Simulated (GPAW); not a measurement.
# Work function of 1T-NiSe2 monolayer at several levels, part 2 of 3

Aim: the work function of both faces of 1T-NiSe2 monolayer, and its spread over functionals and bases.

GPAW 26.7.0; GPAW, PAW setups; layer in a repeated cell with vacuum, relaxation of atoms and in-plane cell (the session's first sound run).

So far, upper work function (eV): step 3 (the slab's potential) 4.98.

### 4. Self-consistent run: xc = "LDA"

The same geometry under LDA, to see how far the functional moves the levels against the vacuum.

Contents of run.py:

```python
import json
import numpy as np
from ase import Atoms
from gpaw import GPAW, PW

slab = Atoms(
    ['Se', 'Ni', 'Se'],
    positions=[
        [1.76973, 1.02176, 9.00000],
        [-0.00000, -0.00000, 10.24768],
        [0.00000, 2.04351, 11.49535]],
    cell=[[3.53947, 0.0, 0.0], [-1.76973, 3.06527, 0.0], [0.0, 0.0, 20.4954]],
    pbc=[True, True, False])

slab.calc = GPAW(mode=PW(400), xc='LDA', kpts={'size': (9, 9, 1), 'gamma': True},
                 occupations={'name': 'fermi-dirac', 'width': 0.05}, nbands='160%',
                 convergence={'density': 1e-05}, maxiter=200,
                 poissonsolver={'dipolelayer': 'xy'},
                 symmetry={'tolerance': 1e-3}, txt='slab.txt')
result = {}
energy = slab.get_potential_energy()
fermi = slab.calc.get_fermi_level()
v = slab.calc.get_electrostatic_potential().mean((0, 1)) - fermi
n = slab.calc.get_pseudo_density().mean((0, 1))
L = slab.cell[2, 2]
z = np.arange(len(v)) * L / len(v)
low, high = slab.positions[:, 2].min(), slab.positions[:, 2].max()
below, above = np.interp([low - 6.8, high + 6.8], z, v)
slopes = [np.interp(x, z, np.gradient(v, z)) for x in (low - 6.8, high + 6.8)]
eps = np.array([[slab.calc.get_eigenvalues(k, s) for k in range(len(slab.calc.get_ibz_k_points()))]
                for s in range(slab.calc.get_number_of_spins())]) - fermi
top, bottom = eps[eps < 0].max(), eps[eps > 0].min()
dipole = slab.get_dipole_moment()[2]
print(f'energy {energy:.4f} eV, Fermi level {fermi:.4f} eV, dipole {dipole:.5f} e A')
print(f'potential 6.8 A off the faces, from the Fermi level: lower {below:.4f} eV, upper {above:.4f} eV')
print(f'slope of the potential there: lower {slopes[0]:.5f}, upper {slopes[1]:.5f} eV/A')
print(f'nearest levels on the mesh: {top:.4f} and {bottom:.4f} eV')
print('magnetic moment', round(slab.get_magnetic_moment(), 3))
result.update(energy=energy, fermi=fermi, dipole=dipole, below=below, above=above, slopes=slopes, edges=[top, bottom],
              z=z.tolist(), v=v.tolist(), n=n.tolist(), positions=slab.positions.tolist(),
              forces=slab.get_forces(apply_constraint=False).tolist(), moments=slab.get_magnetic_moments().tolist())
json.dump(result, open('result.json', 'w'))
```

Run with:

```console
$ OMP_NUM_THREADS=1 OPENBLAS_NUM_THREADS=1 python run.py
```

The job ended after 25 s (1 thread of Arm Neoverse V2, shared host; peak memory 0.19 GiB).

This step gave:

```yaml
dipole_along_the_normal: -2.42e-4 e·Å
levels_nearest_the_fermi_level_on_the_mesh: -0.04033, 0.1154 eV from the Fermi level
upper_work_function: 5.244 eV
lower_work_function: 5.236 eV
```

The electrostatic potential energy of an electron (without an applied field's), less the Fermi level, planar mean by z:

```
z (Å)  electrostatic potential energy of an electron (without an applied field's), less the Fermi level, planar mean (eV)
  0.0                                                                                                                5.24
  0.5                                                                                                                5.24
  1.0                                                                                                                5.24
  1.5                                                                                                                5.24
  2.0                                                                                                                5.24
  2.5                                                                                                                5.24
  3.0                                                                                                                5.24
  3.5                                                                                                                5.24
  4.0                                                                                                                5.24
  4.5                                                                                                                5.24
  5.0                                                                                                                5.24
  5.5                                                                                                                5.23
  6.0                                                                                                                5.23
  6.5                                                                                                                5.20
  7.0                                                                                                                5.09
  7.5                                                                                                                4.64
  8.0                                                                                                                2.72
  8.5                                                                                                               -4.88
  9.0                                                                                                               -17.3
  9.5                                                                                                               -7.78
 10.0                                                                                                               -7.57
 10.5                                                                                                               -7.53
 11.0                                                                                                               -7.87
 11.5                                                                                                               -17.3
 12.0                                                                                                               -4.75
 12.5                                                                                                                2.76
 13.0                                                                                                                4.66
 13.5                                                                                                                5.10
 14.0                                                                                                                5.21
 14.5                                                                                                                5.23
 15.0                                                                                                                5.24
 15.5                                                                                                                5.24
 16.0                                                                                                                5.24
 16.5                                                                                                                5.24
 17.0                                                                                                                5.24
 17.5                                                                                                                5.24
 18.0                                                                                                                5.24
 18.5                                                                                                                5.24
 19.0                                                                                                                5.24
 19.5                                                                                                                5.24
 20.0                                                                                                                5.24
```

The pseudo valence density, planar mean oscillates, so the rows of the table below give means over windows of 1 Å about each position, cut where the curve ends. Its maxima inside the range that stand out by 2 % of the span (Å: e/Å³): 8.5: 0.330, 10.2: 2.01, 12.0: 0.330. Its minima: 9.0: 0.199, 11.5: 0.199.

The pseudo valence density, planar mean by z; means over each step:

```
z (Å)  pseudo valence density, planar mean (e/Å³)
    5                                      3.3e-5
    6                                      5.4e-4
    7                                     0.00939
    8                                       0.138
    9                                       0.320
   10                                        1.25
   11                                       0.579
   12                                       0.246
   13                                      0.0398
   14                                     0.00218
   15                                      1.3e-4
```

Force by atom:

```
atom  x (eV/Å)  y (eV/Å)  z (eV/Å)   size
 Se1     0.000     0.000     0.744  0.744
 Ni2     0.000     0.000     0.000  0.000
 Se3     0.000     0.000    -0.744  0.744
```

The upper face's work function is 5.244 eV, against 4.977 eV in the first plane-wave PBE run at this geometry.

### 5. Self-consistent run: xc = "RPBE"

The same geometry under RPBE, to see how far the functional moves the levels against the vacuum.

run.py: that of step 4 with these lines changed.

```diff
@@ -14,3 +14,3 @@
 
-slab.calc = GPAW(mode=PW(400), xc='LDA', kpts={'size': (9, 9, 1), 'gamma': True},
+slab.calc = GPAW(mode=PW(400), xc='RPBE', kpts={'size': (9, 9, 1), 'gamma': True},
                  occupations={'name': 'fermi-dirac', 'width': 0.05}, nbands='160%',
```

Elapsed: 26 s, on 1 thread; peak memory 0.2 GiB.

This step gave:

```yaml
dipole_along_the_normal: -2.44e-4 e·Å
levels_nearest_the_fermi_level_on_the_mesh: -0.08258, 0.1531 eV from the Fermi level
upper_work_function: 4.876 eV
lower_work_function: 4.868 eV
```

The electrostatic potential energy of an electron (without an applied field's), less the Fermi level, planar mean by z:

```
z (Å)  electrostatic potential energy of an electron (without an applied field's), less the Fermi level, planar mean (eV)
    0                                                                                                                4.87
    1                                                                                                                4.87
    2                                                                                                                4.87
    3                                                                                                                4.87
    4                                                                                                                4.87
    5                                                                                                                4.87
    6                                                                                                                4.86
    7                                                                                                                4.72
    8                                                                                                                2.35
    9                                                                                                               -17.7
   10                                                                                                               -8.06
   11                                                                                                               -8.37
   12                                                                                                               -5.16
   13                                                                                                                4.28
   14                                                                                                                4.84
   15                                                                                                                4.87
   16                                                                                                                4.88
   17                                                                                                                4.88
   18                                                                                                                4.88
   19                                                                                                                4.88
   20                                                                                                                4.88
```

The upper face's work function is 4.876 eV, against 4.977 eV in the first plane-wave PBE run at this geometry.

### 6. OptPBE vdW: xc = "optPBE-vdW"

The same geometry under optPBE-vdW, to see how far the functional moves the levels against the vacuum (the van der Waals functionals take revPBE setups).

run.py: that of step 5 with these lines changed.

```diff
@@ -14,3 +14,3 @@
 
-slab.calc = GPAW(mode=PW(400), xc='RPBE', kpts={'size': (9, 9, 1), 'gamma': True},
+slab.calc = GPAW(mode=PW(400), xc='optPBE-vdW', kpts={'size': (9, 9, 1), 'gamma': True},
                  occupations={'name': 'fermi-dirac', 'width': 0.05}, nbands='160%',
```

Elapsed: 34 s, on 1 thread; peak memory 0.35 GiB.

This step gave:

```
dipole along the normal                    : -2.43e-4 e·Å
levels nearest the Fermi level on the mesh : -0.05541, 0.1258 eV from the Fermi level
upper work function                        : 5.226 eV
lower work function                        : 5.219 eV
```

The electrostatic potential energy of an electron (without an applied field's), less the Fermi level, planar mean by z:

```
z (Å)  electrostatic potential energy of an electron (without an applied field's), less the Fermi level, planar mean (eV)
  0.0                                                                                                                5.22
  0.5                                                                                                                5.22
  1.0                                                                                                                5.22
  1.5                                                                                                                5.22
  2.0                                                                                                                5.22
  2.5                                                                                                                5.22
  3.0                                                                                                                5.22
  3.5                                                                                                                5.22
  4.0                                                                                                                5.22
  4.5                                                                                                                5.22
  5.0                                                                                                                5.22
  5.5                                                                                                                5.21
  6.0                                                                                                                5.21
  6.5                                                                                                                5.17
  7.0                                                                                                                5.04
  7.5                                                                                                                4.55
  8.0                                                                                                                2.58
  8.5                                                                                                               -5.10
  9.0                                                                                                               -17.6
  9.5                                                                                                               -8.15
 10.0                                                                                                               -7.94
 10.5                                                                                                               -7.90
 11.0                                                                                                               -8.23
 11.5                                                                                                               -17.6
 12.0                                                                                                               -4.98
 12.5                                                                                                                2.62
 13.0                                                                                                                4.57
 13.5                                                                                                                5.05
 14.0                                                                                                                5.18
 14.5                                                                                                                5.21
 15.0                                                                                                                5.22
 15.5                                                                                                                5.22
 16.0                                                                                                                5.23
 16.5                                                                                                                5.23
 17.0                                                                                                                5.23
 17.5                                                                                                                5.23
 18.0                                                                                                                5.23
 18.5                                                                                                                5.23
 19.0                                                                                                                5.23
 19.5                                                                                                                5.23
 20.0                                                                                                                5.23
```

The upper face's work function is 5.226 eV, against 4.977 eV in the first plane-wave PBE run at this geometry.

### 7. Self-consistent run: xc = "vdW-DF2"

The same geometry under vdW-DF2, to see how far the functional moves the levels against the vacuum (the van der Waals functionals take revPBE setups).

run.py: that of step 6 with these lines changed.

```diff
@@ -14,3 +14,3 @@
 
-slab.calc = GPAW(mode=PW(400), xc='optPBE-vdW', kpts={'size': (9, 9, 1), 'gamma': True},
+slab.calc = GPAW(mode=PW(400), xc='vdW-DF2', kpts={'size': (9, 9, 1), 'gamma': True},
                  occupations={'name': 'fermi-dirac', 'width': 0.05}, nbands='160%',
```

Wall time 30 s (1 thread); peak memory 0.35 GiB.

Numbers from this step:

```yaml
dipole_along_the_normal: -2.44e-4 e·Å
levels_nearest_the_fermi_level_on_the_mesh: -0.04904, 0.1172 eV from the Fermi level
upper_work_function: 5.393 eV
lower_work_function: 5.386 eV
```

The upper face's work function is 5.393 eV, against 4.977 eV in the first plane-wave PBE run at this geometry.

### 8. Self-consistent run: xc = "revPBE"

The same geometry under revPBE, to see how far the functional moves the levels against the vacuum.

run.py: that of step 7 with these lines changed.

```diff
@@ -14,3 +14,3 @@
 
-slab.calc = GPAW(mode=PW(400), xc='vdW-DF2', kpts={'size': (9, 9, 1), 'gamma': True},
+slab.calc = GPAW(mode=PW(400), xc='revPBE', kpts={'size': (9, 9, 1), 'gamma': True},
                  occupations={'name': 'fermi-dirac', 'width': 0.05}, nbands='160%',
```

Elapsed: 27 s, on 1 thread; peak memory 0.2 GiB.

This step gave:

```
levels nearest the Fermi level on the mesh : -0.08078, 0.1520 eV from the Fermi level
upper work function                        : 4.872 eV
lower work function                        : 4.864 eV
```

The upper face's work function is 4.872 eV, against 4.977 eV in the first plane-wave PBE run at this geometry.

(Continued in part 3 of 3.)

[Logs are printed without paths, hosts, clocks, repeated set-up lines and the standing remarks that a program may print on its own settings, such as how far it seeks lower states.]

[Hosts, paths, dates, database ids (printed as entryN), source tags and the programs' standing remarks are cut or masked in the printed files.]
